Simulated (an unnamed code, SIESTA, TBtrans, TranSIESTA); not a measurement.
# Ag chain with one bond drawn out by 0.5 Å: electron transport, part 3 of 4

Which level of theory is enough for the transmission of Ag chain with one bond drawn out by 0.5 Å? The current runs along the third cell vector; the first and last atoms are layers of the leads.

SIESTA 5.4.2, TranSIESTA 5.4.2, TBtrans 5.4.2 and the unnamed code; PBE, numerical atomic orbitals (DZP), PseudoDojo norm-conserving files converted to PSML; other levels are named step by step (the session's first sound run).

So far, transmission at the Fermi level: step 4 (T(E) at 0 V, case PBE, DZP) 0.938; step 5 (unnamed code, PBE, case plane waves) 0.945. Also open channels of the lead: step 4 1.000.

### 6. Self-consistent junction, 0 V, case functional LDA

This step: LDA, numerical atomic orbitals (DZP), PseudoDojo norm-conserving files converted to PSML; open system by non-equilibrium Green functions (TranSIESTA 5.4.2).

Changed here: functional LDA. The functional moves the levels of the channel against the Fermi level. The electrode was run again at this level first.

DEV.fdf reads:

```
SystemLabel DEV
NumberOfAtoms 10
NumberOfSpecies 1
%block ChemicalSpeciesLabel
  1 47 Ag
%endblock ChemicalSpeciesLabel
LatticeConstant 1.0 Ang
%block LatticeVectors
  9.000000 0.000000 0.000000
  0.000000 9.000000 0.000000
  0.000000 0.000000 27.100000
%endblock LatticeVectors
AtomicCoordinatesFormat Ang
%block AtomicCoordinatesAndAtomicSpecies
  4.500000 4.500000 1.330000 1
  4.500000 4.500000 3.990000 1
  4.500000 4.500000 6.650000 1
  4.500000 4.500000 9.310000 1
  4.500000 4.500000 11.970000 1
  4.500000 4.500000 15.130000 1
  4.500000 4.500000 17.790000 1
  4.500000 4.500000 20.450000 1
  4.500000 4.500000 23.110000 1
  4.500000 4.500000 25.770000 1
%endblock AtomicCoordinatesAndAtomicSpecies
XC.Functional LDA
XC.Authors PW92
PAO.BasisSize DZP
PAO.EnergyShift 0.01 Ry
PAO.SplitNorm 0.15
Mesh.Cutoff 300 Ry
ElectronicTemperature 300 K
Spin non-polarized
MaxSCFIterations 200
SCF.MustConverge true
SCF.DM.Tolerance 0.002
SCF.H.Tolerance 0.03 eV
TS.SCF.DM.Tolerance 0.0001
TS.SCF.H.Tolerance 2.205e-04 Ry
SCF.Mixer.Method Pulay
SCF.Mixer.Weight 0.1
SCF.Mixer.History 10
WriteMullikenPop 1
%block kgrid.MonkhorstPack
  1 0 0 0.0
  0 1 0 0.0
  0 0 6 0.0
%endblock kgrid.MonkhorstPack
%block TS.Elecs
  Left
  Right
%endblock TS.Elecs
%block TS.Elec.Left
  HS ELEC.TSHS
  DM-init bulk
  chemical-potential Left
  semi-inf-direction -A3
  electrode-position 1
  bulk true
  Eta 0.0001 eV
  Out-of-core true
  tbt.Out-of-core false
%endblock TS.Elec.Left
%block TS.Elec.Right
  HS ELEC.TSHS
  DM-init bulk
  chemical-potential Right
  semi-inf-direction +A3
  electrode-position end -1
  bulk true
  Eta 0.0001 eV
  Out-of-core true
  tbt.Out-of-core false
%endblock TS.Elec.Right
%block TS.ChemPots
  Left
  Right
%endblock TS.ChemPots
%block TS.ChemPot.Left
  mu V/2
  contour.eq
    begin
      C-Left
      T-Left
    end
%endblock TS.ChemPot.Left
%block TS.Contour.C-Left
  part circle
  from -110.0 eV + V/2 to -10 kT + V/2
  points 40
  method g-legendre
%endblock TS.Contour.C-Left
%block TS.Contour.T-Left
  part tail
  from prev to inf
  points 10
  method g-fermi
%endblock TS.Contour.T-Left
%block TS.ChemPot.Right
  mu -V/2
  contour.eq
    begin
      C-Right
      T-Right
    end
%endblock TS.ChemPot.Right
%block TS.Contour.C-Right
  part circle
  from -110.0 eV - V/2 to -10 kT - V/2
  points 40
  method g-legendre
%endblock TS.Contour.C-Right
%block TS.Contour.T-Right
  part tail
  from prev to inf
  points 10
  method g-fermi
%endblock TS.Contour.T-Right
TS.Elecs.Neglect.Principal true
TS.Contours.Eq.Pole 2.5 eV
%block TS.Contours.nEq
  neq
%endblock TS.Contours.nEq
%block TS.Contour.nEq.neq
  part line
  from -|V|/2 - 5 kT to |V|/2 + 5 kT
  delta 0.02 eV
  method mid-rule
%endblock TS.Contour.nEq.neq
SaveElectrostaticPotential true
DM.UseSaveDM true
SolutionMethod transiesta
TS.Voltage 0 eV
TS.SCF.dQ.Converge false
TS.Contours.nEq.Eta 0.005 eV
```

On the command line:

```bash
$ OMP_NUM_THREADS=1 mpirun -n 2 siesta DEV.fdf > lda.scf0.out
```

The program printed:

```text
[...]
initatomlists: Number of atoms, orbitals, and projectors:     10   190   180
siesta: k-grid: Number of k-points = 4
ts: Voltage                                         =    0.0000 Volts
Attempting to read DM, EDM from TSDE file... Failed...
Attempting to read DM from file... Failed...
InitMesh: MESH = 96 x 96 x 288 = 2654208
[...]
iscf     Eharris(eV)        E_KS(eV)     FreeEng(eV)     dDmax    Ef(eV) dHmax(eV)
[...]
ts-scf:    6   -50439.517548   -50439.513579   -50439.513579  0.000534 -4.630143  0.001027
[...]
ts-q:    75.649    56.639     0.350    56.639     0.350 -0.122E-01
ts-scf:    9   -50439.514172   -50439.512856   -50439.512856  0.000085 -4.630143  0.000205
[...]
SCF Convergence by DM+H criterion
max |DM_out - DM_in|         :     0.0000848779
max |H_out - H_in|      (eV) :     0.0002047788
     Q(TS) - Q(dev)          :    -0.0121929388
SCF cycle converged after 9 iterations
Total charge                  [Q]  :    189.98781
Excess charge                [dQ]  : -1.21929E-02
siesta:         Total =  -42131.269607
siesta:         Fermi =      -4.630143
dhscf: Vacuum level (max, mean) =    0.049687    0.016678 eV
Job completed
```

The open region is not held to a fixed charge; it ends 0.012 electron under neutrality, which is small.

### 7. T(E) at 0 V, case functional LDA

This step: LDA, numerical atomic orbitals (DZP), PseudoDojo norm-conserving files converted to PSML; open system by non-equilibrium Green functions (TBtrans 5.4.2).

TBT.fdf reads:

```
TS.Voltage 0 eV
%block TBT.k
  1 0 0 0.0
  0 1 0 0.0
  0 0 1 0.0
%endblock TBT.k
%block TBT.Contour.line
  from -2.0125 eV to 2.0125 eV
  delta 0.025 eV
  method mid-rule
%endblock TBT.Contour.line
TBT.T.Bulk true
TBT.DOS.Gf true
TBT.T.Eig 3
TBT.Elecs.Eta 0.0001 eV
TBT.DOS.A true
TBT.Current.Orb true
%include DEV.fdf
```

On the command line:

```bash
$ OMP_NUM_THREADS=1 mpirun -n 2 tbtrans TBT.fdf > lda.tbt0.out
```

The program printed:

```text
[set-up: chosen lines alone; mixer, timer, moment and ruler lines and repeats of a warning are left out throughout]
                           *  WELCOME TO TBtrans  *
reinit: Reading from file TBT.fdf
reinit: System Label: DEV
tbt: Number of transport k-points = 1
tbt: Electronic temperature (reference)             =  300.0000 K
tbt: No applied bias
tbt:           >> Electrodes <<
tbt: >> Left
tbt:   Chemical shift                               =    0.000000 eV
tbt:   Electronic temperature                       =  300.000000 K
[...]
tbt:   Chemical shift                               =    0.000000 eV
tbt:   Electronic temperature                       =  300.000000 K
tbt:   Electrode self-energy imaginary Eta          =  0.1000E-03 eV
ts:              >> TBtrans contour <<
 Left principal cell is perfect!
 Right principal cell is perfect!
Region (4): [A]-device
  [ 4 -- 7 ]
  [ 1 -- 3 ]
  [ 4 -- 5 ]
  [ 8 -- 10 ]
  [ 6 -- 7 ]
Region (3): [TRI] device region
tbt: Estimated file size of DEV.TBT.nc: 2.547 MB
[...]
Currents (ensure entire Fermi function window):
Left -> Right, V [V] / I [A]:  0.00000     V /  0.00000     A
Left -> Right, V [V] / P [W]:  0.00000     V /  0.00000     W
```

One spin; set to 0 where a lead has no channel. Transmission against energy, zero at the Fermi level:

| energy (eV) | transmission |
| --- | --- |
| -2.000 | 1.41 |
| -1.900 | 1.28 |
| -1.800 | 1.30 |
| -1.700 | 1.31 |
| -1.600 | 1.27 |
| -1.500 | 0.429 |
| -1.400 | 0.285 |
| -1.300 | 0 |
| -1.200 | 0 |
| -1.100 | 0 |
| -1.000 | 0.264 |
| -0.900 | 0.532 |
| -0.800 | 0.688 |
| -0.700 | 0.781 |
| -0.600 | 0.838 |
| -0.500 | 0.874 |
| -0.400 | 0.897 |
| -0.300 | 0.913 |
| -0.200 | 0.924 |
| -0.100 | 0.932 |
| 0.000 | 0.937 |
| 0.100 | 0.941 |
| 0.200 | 0.944 |
| 0.300 | 0.947 |
| 0.400 | 0.949 |
| 0.500 | 0.950 |
| 0.600 | 0.952 |
| 0.700 | 0.953 |
| 0.800 | 0.955 |
| 0.900 | 0.956 |
| 1.000 | 0.958 |
| 1.100 | 0.960 |
| 1.200 | 0.962 |
| 1.300 | 0.963 |
| 1.400 | 0.965 |
| 1.500 | 0.968 |
| 1.600 | 0.970 |
| 1.700 | 0.972 |
| 1.800 | 0.975 |
| 1.900 | 0.977 |
| 2.000 | 0.980 |

The conductance is 0.937 G0, within 0.5 % of that of the case PBE, DZP. At the Fermi level one eigenchannel carries it, with T = 0.94.

### 8. The junction at zero bias, case periodic cell

This step: PBE, numerical atomic orbitals (DZP), PseudoDojo norm-conserving files converted to PSML; periodic run of the junction (SIESTA 5.4.2).

Changed here: periodic cell. A periodic run needs no contour and no self-energies in its cycle; at zero bias it agrees with the open one where the leads screen well.

Changes to DEV.fdf since step 6:

```diff
@@ -25,4 +25,4 @@
 %endblock AtomicCoordinatesAndAtomicSpecies
-XC.Functional LDA
-XC.Authors PW92
+XC.Functional GGA
+XC.Authors PBE
 PAO.BasisSize DZP
@@ -35,6 +35,4 @@
 SCF.MustConverge true
-SCF.DM.Tolerance 0.002
-SCF.H.Tolerance 0.03 eV
-TS.SCF.DM.Tolerance 0.0001
-TS.SCF.H.Tolerance 2.205e-04 Ry
+SCF.DM.Tolerance 0.0001
+SCF.H.Tolerance 0.001 eV
 SCF.Mixer.Method Pulay
@@ -131,5 +129,3 @@
 DM.UseSaveDM true
-SolutionMethod transiesta
-TS.Voltage 0 eV
-TS.SCF.dQ.Converge false
-TS.Contours.nEq.Eta 0.005 eV
+SolutionMethod diagon
+TS.HS.Save true
```

On the command line:

```bash
$ OMP_NUM_THREADS=1 mpirun -n 2 siesta DEV.fdf > periodic.scf0.out
```

The program printed:

```text
[...]
initatomlists: Number of atoms, orbitals, and projectors:     10   190   180
siesta: k-grid: Number of k-points = 4
Attempting to read DM from file... Failed...
InitMesh: MESH = 96 x 96 x 288 = 2654208
[...]
iscf     Eharris(eV)        E_KS(eV)     FreeEng(eV)     dDmax    Ef(eV) dHmax(eV)
[...]
scf:   14   -42147.389487   -42147.389493   -42147.399247  0.000144 -4.111812  0.002495
   scf:   15   -42147.389494   -42147.389494   -42147.399247  0.000163 -4.111919  0.002555
   scf:   16   -42147.389498   -42147.389496   -42147.399247  0.000145 -4.111945  0.000926
   scf:   17   -42147.389496   -42147.389496   -42147.399247  0.000035 -4.111940  0.000019
[...]
SCF Convergence by DM+H criterion
max |DM_out - DM_in|         :     0.0000347441
max |H_out - H_in|      (eV) :     0.0000191379
SCF cycle converged after 17 iterations
siesta:         Total =  -42147.389496
siesta:         Fermi =      -4.111940
dhscf: Vacuum level (max, mean) =    0.163310    0.131993 eV
Job completed
```

Counted from each run's Fermi level, the end layer's on-site energies lie 0.0019 eV from those of the bulk electrode, a small step on average.

### 9. T(E) at 0 V, case periodic cell

This step: PBE, numerical atomic orbitals (DZP), PseudoDojo norm-conserving files converted to PSML; Hamiltonian of the periodic cell between leads' self-energies (TBtrans 5.4.2).

Changes to TBT.fdf since step 7:

```diff
@@ -1,2 +1,3 @@
 TS.Voltage 0 eV
+TBT.HS DEV.TSHS
 %block TBT.k
```

On the command line:

```bash
$ OMP_NUM_THREADS=1 mpirun -n 2 tbtrans TBT.fdf > periodic.tbt0.out
```

The program printed:

```text
[set-up: chosen lines alone; mixer, timer, moment and ruler lines and repeats of a warning are left out throughout]
                           *  WELCOME TO TBtrans  *
reinit: Reading from file TBT.fdf
reinit: System Label: DEV
tbt: Number of transport k-points = 1
tbt: Electronic temperature (reference)             =  300.0000 K
tbt: No applied bias
tbt:           >> Electrodes <<
tbt: >> Left
tbt:   Chemical shift                               =    0.000000 eV
tbt:   Electronic temperature                       =  300.000000 K
[...]
tbt:   Chemical shift                               =    0.000000 eV
tbt:   Electronic temperature                       =  300.000000 K
tbt:   Electrode self-energy imaginary Eta          =  0.1000E-03 eV
ts:              >> TBtrans contour <<
 Left principal cell is perfect!
 Right principal cell is perfect!
Region (4): [A]-device
  [ 4 -- 7 ]
  [ 1 -- 3 ]
  [ 4 -- 5 ]
  [ 8 -- 10 ]
  [ 6 -- 7 ]
Region (3): [TRI] device region
tbt: Estimated file size of DEV.TBT.nc: 2.547 MB
[...]
Currents (ensure entire Fermi function window):
Left -> Right, V [V] / I [A]:  0.00000     V /  0.00000     A
Left -> Right, V [V] / P [W]:  0.00000     V /  0.00000     W
```

One spin; set to 0 where a lead has no channel. The transmission by energy, zero at the Fermi level:

| energy (eV) | transmission |
| --- | --- |
| -2.000 | 1.31 |
| -1.900 | 1.33 |
| -1.800 | 1.33 |
| -1.700 | 1.25 |
| -1.600 | 0.427 |
| -1.500 | 0.265 |
| -1.400 | 0 |
| -1.300 | 0 |
| -1.200 | 0 |
| -1.100 | 0.0155 |
| -1.000 | 0.392 |
| -0.900 | 0.602 |
| -0.800 | 0.724 |
| -0.700 | 0.800 |
| -0.600 | 0.849 |
| -0.500 | 0.881 |
| -0.400 | 0.903 |
| -0.300 | 0.919 |
| -0.200 | 0.930 |
| -0.100 | 0.937 |
| 0.000 | 0.943 |
| 0.100 | 0.947 |
| 0.200 | 0.950 |
| 0.300 | 0.952 |
| 0.400 | 0.954 |
| 0.500 | 0.956 |
| 0.600 | 0.957 |
| 0.700 | 0.958 |
| 0.800 | 0.959 |
| 0.900 | 0.960 |
| 1.000 | 0.961 |
| 1.100 | 0.963 |
| 1.200 | 0.964 |
| 1.300 | 0.966 |
| 1.400 | 0.967 |
| 1.500 | 0.969 |
| 1.600 | 0.971 |
| 1.700 | 0.973 |
| 1.800 | 0.975 |
| 1.900 | 0.978 |
| 2.000 | 0.980 |

The conductance is 0.943 G0, 0.53 % over that of the case PBE, DZP. At the Fermi level one eigenchannel carries it, with T = 0.94.

### 10. Self-consistent junction, 0 V, case basis SZ

This step: PBE, numerical atomic orbitals (SZ), PseudoDojo norm-conserving files converted to PSML; open system by non-equilibrium Green functions (TranSIESTA 5.4.2).

Changed here: basis SZ. A smaller basis is cheaper as a rule and a larger one more complete; the conductance shows what that is worth. The electrode was run again at this level first.

Changes to DEV.fdf since step 8:

```diff
@@ -27,3 +27,3 @@
 XC.Authors PBE
-PAO.BasisSize DZP
+PAO.BasisSize SZ
 PAO.EnergyShift 0.01 Ry
@@ -35,4 +35,6 @@
 SCF.MustConverge true
-SCF.DM.Tolerance 0.0001
-SCF.H.Tolerance 0.001 eV
+SCF.DM.Tolerance 0.002
+SCF.H.Tolerance 0.03 eV
+TS.SCF.DM.Tolerance 0.0001
+TS.SCF.H.Tolerance 2.205e-04 Ry
 SCF.Mixer.Method Pulay
@@ -129,3 +131,5 @@
 DM.UseSaveDM true
-SolutionMethod diagon
-TS.HS.Save true
+SolutionMethod transiesta
+TS.Voltage 0 eV
+TS.SCF.dQ.Converge false
+TS.Contours.nEq.Eta 0.005 eV
```

On the command line:

```bash
$ OMP_NUM_THREADS=1 mpirun -n 2 siesta DEV.fdf > sz.scf0.out
```

The program printed:

```text
[...]
initatomlists: Number of atoms, orbitals, and projectors:     10   100   180
siesta: k-grid: Number of k-points = 4
ts: Voltage                                         =    0.0000 Volts
Attempting to read DM, EDM from TSDE file... Failed...
Attempting to read DM from file... Failed...
InitMesh: MESH = 96 x 96 x 288 = 2654208
[...]
iscf     Eharris(eV)        E_KS(eV)     FreeEng(eV)     dDmax    Ef(eV) dHmax(eV)
[...]
ts-scf:    5   -50709.378459   -50709.380981   -50709.380981  0.001156 -2.589193  0.001071
[...]
ts-q:    75.788    56.775     0.206    56.775     0.206 -0.250E-01
ts-scf:    8   -50709.381543   -50709.381238   -50709.381238  0.000085 -2.589193  0.000110
[...]
SCF Convergence by DM+H criterion
max |DM_out - DM_in|         :     0.0000848376
max |H_out - H_in|      (eV) :     0.0001095292
     Q(TS) - Q(dev)          :    -0.0249658434
SCF cycle converged after 8 iterations
Total charge                  [Q]  :    189.97503
Excess charge                [dQ]  : -2.49658E-02
siesta:         Total =  -42131.030255
siesta:         Fermi =      -2.589193
dhscf: Vacuum level (max, mean) =    0.040386    0.010020 eV
Job completed
```

The open region is not held to a fixed charge; it ends 0.025 electron under neutrality, which is small.

### 11. Transmission at zero bias, case basis SZ

This step: PBE, numerical atomic orbitals (SZ), PseudoDojo norm-conserving files converted to PSML; open system by non-equilibrium Green functions (TBtrans 5.4.2).

Changes to TBT.fdf since step 9:

```diff
@@ -1,3 +1,2 @@
 TS.Voltage 0 eV
-TBT.HS DEV.TSHS
 %block TBT.k
```

On the command line:

```bash
$ OMP_NUM_THREADS=1 mpirun -n 2 tbtrans TBT.fdf > sz.tbt0.out
```

The program printed:

```text
[set-up: chosen lines alone; mixer, timer, moment and ruler lines and repeats of a warning are left out throughout]
                           *  WELCOME TO TBtrans  *
reinit: Reading from file TBT.fdf
reinit: System Label: DEV
tbt: Number of transport k-points = 1
tbt: Electronic temperature (reference)             =  300.0000 K
tbt: No applied bias
tbt:           >> Electrodes <<
tbt: >> Left
tbt:   Chemical shift                               =    0.000000 eV
tbt:   Electronic temperature                       =  300.000000 K
[...]
tbt:   Electronic temperature                       =  300.000000 K
tbt:   Electrode self-energy imaginary Eta          =  0.1000E-03 eV
ts:              >> TBtrans contour <<
 Left principal cell is perfect!
 Right principal cell is perfect!
Region (4): [A]-device
  [ 4 -- 7 ]
  [ 1 -- 3 ]
  [ 4 -- 5 ]
  [ 8 -- 10 ]
  [ 6 -- 7 ]
Region (3): [TRI] device region
tbt: Estimated file size of DEV.TBT.nc: 796.184 kB
[...]
Currents (ensure entire Fermi function window):
Left -> Right, V [V] / I [A]:  0.00000     V /  0.00000     A
Left -> Right, V [V] / P [W]:  0.00000     V /  0.00000     W
```

One spin. Table of transmission by energy, zero at the Fermi level:

energy (eV), transmission and a bar from the least value:
```
   -2.000       0.81 
   -1.900       0.89 ####
   -1.800       0.96 ########
   -1.700       1.03 ###########
   -1.600       1.07 ##############
   -1.500       1.10 ###############
   -1.400       1.10 ###############
   -1.300       1.08 ##############
   -1.200       1.25 #######################
   -1.175       1.38 ##############################
   -1.100       1.30 #########################
   -1.050       1.38 ##############################
   -1.000       1.28 #########################
   -0.900       1.32 ###########################
   -0.850       1.32 ###########################
   -0.800       1.32 ##########################
   -0.700       1.26 ########################
   -0.600       1.10 ###############
   -0.500       0.91 #####
   -0.400       0.92 #####
   -0.300       0.93 ######
   -0.200       0.93 ######
   -0.100       0.93 ######
    0.000       0.93 ######
    0.100       0.93 ######
    0.200       0.93 ######
    0.300       0.93 ######
    0.400       0.93 ######
    0.500       0.92 ######
    0.600       0.92 ######
    0.700       0.92 ######
    0.800       0.91 #####
    0.900       0.91 #####
    1.000       0.91 #####
    1.100       0.90 #####
    1.200       0.90 #####
    1.300       0.90 ####
    1.400       0.89 ####
    1.500       0.89 ####
    1.600       0.88 ####
    1.700       0.88 ####
    1.800       0.87 ###
    1.900       0.87 ###
    2.000       0.87 ###
```

The conductance is 0.935 G0, within 0.5 % of that of the case PBE, DZP. At the Fermi level one eigenchannel carries it, with T = 0.93.

### 12. The junction at zero bias, case basis TZP, energy shift 0.002 Ry

This step: PBE, numerical atomic orbitals (TZP), PseudoDojo norm-conserving files converted to PSML; open system by non-equilibrium Green functions (TranSIESTA 5.4.2).

Changed here: basis TZP, energy shift 0.002 Ry. A smaller basis is cheaper as a rule and a larger one more complete; the conductance shows what that is worth. The electrode was run again at this level first.

Changes to DEV.fdf since step 10:

```diff
@@ -27,4 +27,4 @@
 XC.Authors PBE
-PAO.BasisSize SZ
-PAO.EnergyShift 0.01 Ry
+PAO.BasisSize TZP
+PAO.EnergyShift 0.002 Ry
 PAO.SplitNorm 0.15
@@ -88,3 +88,3 @@
   part circle
-  from -110.0 eV + V/2 to -10 kT + V/2
+  from -120.0 eV + V/2 to -10 kT + V/2
   points 40
@@ -108,3 +108,3 @@
   part circle
-  from -110.0 eV - V/2 to -10 kT - V/2
+  from -120.0 eV - V/2 to -10 kT - V/2
   points 40
```

On the command line:

```bash
$ OMP_NUM_THREADS=1 mpirun -n 2 siesta DEV.fdf > long.scf0.out
```

The program printed:

```text
[...]
initatomlists: Number of atoms, orbitals, and projectors:     10   250   180
siesta: k-grid: Number of k-points = 4
ts: Voltage                                         =    0.0000 Volts
Attempting to read DM, EDM from TSDE file... Failed...
Attempting to read DM from file... Failed...
InitMesh: MESH = 96 x 96 x 288 = 2654208
[...]
iscf     Eharris(eV)        E_KS(eV)     FreeEng(eV)     dDmax    Ef(eV) dHmax(eV)
[...]
ts-scf:    7   -50522.895570   -50522.839819   -50522.839819  0.001979 -4.848041  0.018599
[...]
ts-q:    75.491    56.477     0.513    56.477     0.513 -0.611E-02
ts-scf:   10   -50522.798110   -50522.794337   -50522.794337  0.000080 -4.848041  0.002707
[...]
SCF Convergence by DM+H criterion
max |DM_out - DM_in|         :     0.0000803909
max |H_out - H_in|      (eV) :     0.0027066022
     Q(TS) - Q(dev)          :    -0.0061088123
SCF cycle converged after 10 iterations
Total charge                  [Q]  :    189.99389
Excess charge                [dQ]  : -6.10881E-03
siesta:         Total =  -42164.002344
siesta:         Fermi =      -4.848041
dhscf: Vacuum level (max, mean) =    0.037288    0.011395 eV
Job completed
```

The open region is not held to a fixed charge; it ends 0.0061 electron under neutrality, which is small.

(Continued in part 4 of 4.)

[Logs are printed without paths, hosts, clocks, repeated set-up lines and the standing remarks that a program may print on its own settings, such as how far it seeks lower states.]

[Hosts, paths, dates, database ids (printed as entryN), source tags and the programs' standing remarks are cut or masked in the printed files.]

[The hand estimate by Mott's formula is printed only where it lies within 25 % of the full integral.]
